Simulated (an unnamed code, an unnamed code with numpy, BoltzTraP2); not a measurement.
## NaAgBr2 (invented, CuAu-ordered zincblende type): |S| of electrons against n = N_ionised, fitted and tested on a withheld row

System: NaAgBr2 (invented, CuAu-ordered zincblende type), 1 Na, 1 Ag and 2 Br in the cell, space group P-4m2. Cell as run: a = 4.546, b = 4.546, c = 6.114 Å, angles 90.0, 90.0, 90.0°, 4 atoms. From the study “What limits the mobility in NaAgBr2 (invented, CuAu-ordered zincblende type)”.

Method: DFT PBEsol, scalar-relativistic, plane waves, PAW (unnamed code). Settings shared by all rows: cutoff 420 eV. The relaxation-time mobilities include in-scattering, computed again from the inputs after a first pass without it. The continuum model cannot tell whether a carrier traps itself on a few atoms, as holes do in many halides and oxides. Two models stand side by side: the polaron model dresses the carrier and counts polar modes alone, while the relaxation-time model keeps the bare mass and adds acoustic and impurity scattering, so their mobilities need not agree. Hellwarth's formula also reads low where kT is well under the phonon energy, by about 3kT/2ħω. These are closed-form models on parabolic, isotropic bands, good for trends.

Parabolic valleys; elastic rates added, polar scattering with in-scattering (Rode's ladder).

The table, with one value held back:

| n = N_ionised (cm⁻³) | \|S\| of electrons (μV/K) |
| --- | --- |
| 1.000e15 | 937 |
| 1.000e16 | ? |
| 1.000e17 | 552 |
| 1.000e18 | 368 |
| 1.000e19 | 183 |
| 1.000e20 | 57 |

Choose a law, fit it, and give the withheld |S| of electrons (n = N_ionised = 1.000e16 cm⁻³).

**Law.** For a non-degenerate semiconductor the Seebeck coefficient moves by (k/e) ln 10 = 198 μV/K for each decade of carriers, a straight line in log10 n. Only rows with |S| over 200 μV/K (a picked bound, near the onset of degeneracy) and past any maximum of |S| are used. In symbols, S = c0 + c1 log10 n, with |S| of electrons in μV/K.

**Fit.** Least squares on 3 rows: the means are 16.6667 for log10 n and 619 for the value; the sums about the means are Sxx = 4.66667 and Sxy = -887. So c1 = Sxy/Sxx = -190.07 and c0 = 619 − c1 × 16.6667 = 3786.86.

```csv
n = N_ionised (cm⁻³),log10 n,computed,fit,computed − fit
1.000e15,15,937,935.8,1.2
1.000e17,17,552,555.7,-3.7
1.000e18,18,368,365.6,2.4
```

The slope is -190 μV/K a decade, 96 % of the non-degenerate 198.

**Prediction.** At n = N_ionised = 1.000e16 cm⁻³, log10 n = 16, so the law predicts 745.7 μV/K. The computed value is 741 μV/K, 4.7 below the prediction (0.6 % of it). The row lies between fitted rows, so this is an interpolation.

Wall times in the study that this comes from, which may hold more runs than are used here (PBEsol, NaAgBr2, 4 atoms), all on 2 threads of Intel Xeon 6975P-C (Granite Rapids), shared host:

| program | run | k-mesh | cutoff | dense mesh | runs | wall time |
| --- | --- | --- | --- | --- | --- | --- |
| unnamed code | SCF | 4×4×4 | 420 eV | – | 1 | 1.7 s |
| unnamed code | cell relaxation | 6×6×4 | 420 eV | – | 2 | 7.1 to 25 s each |
| unnamed code | SCF, dense-mesh levels and bands, from a saved state | 6×6×4 | 420 eV | 14×14×10 | 1 | 22 s |
| unnamed code | SCF and states at listed k-points, from a saved state | 6×6×4 | 420 eV | – | 1 | 16 s |
| BoltzTraP2 | BoltzTraP2 interpolation and integration | – | – | 14×14×10 | 1 | 4.7 s |
| unnamed code | relaxation of atoms and states at listed k-points | 6×6×4 | 420 eV | – | 6 | 7.5 to 16 s each |
| unnamed code | DFPT phonons | 6×6×4 | 420 eV | – | 1 | 92 s |

[Launcher and loader lines and one remark on files are left out of these logs.]

[Logs are printed without paths, hosts, clocks, repeated set-up lines and the standing remarks that a program may print on its own settings, such as how far it seeks lower states.]

[Hosts, paths, dates, database ids (printed as entryN), source tags and the programs' standing remarks are cut or masked in the printed files.]
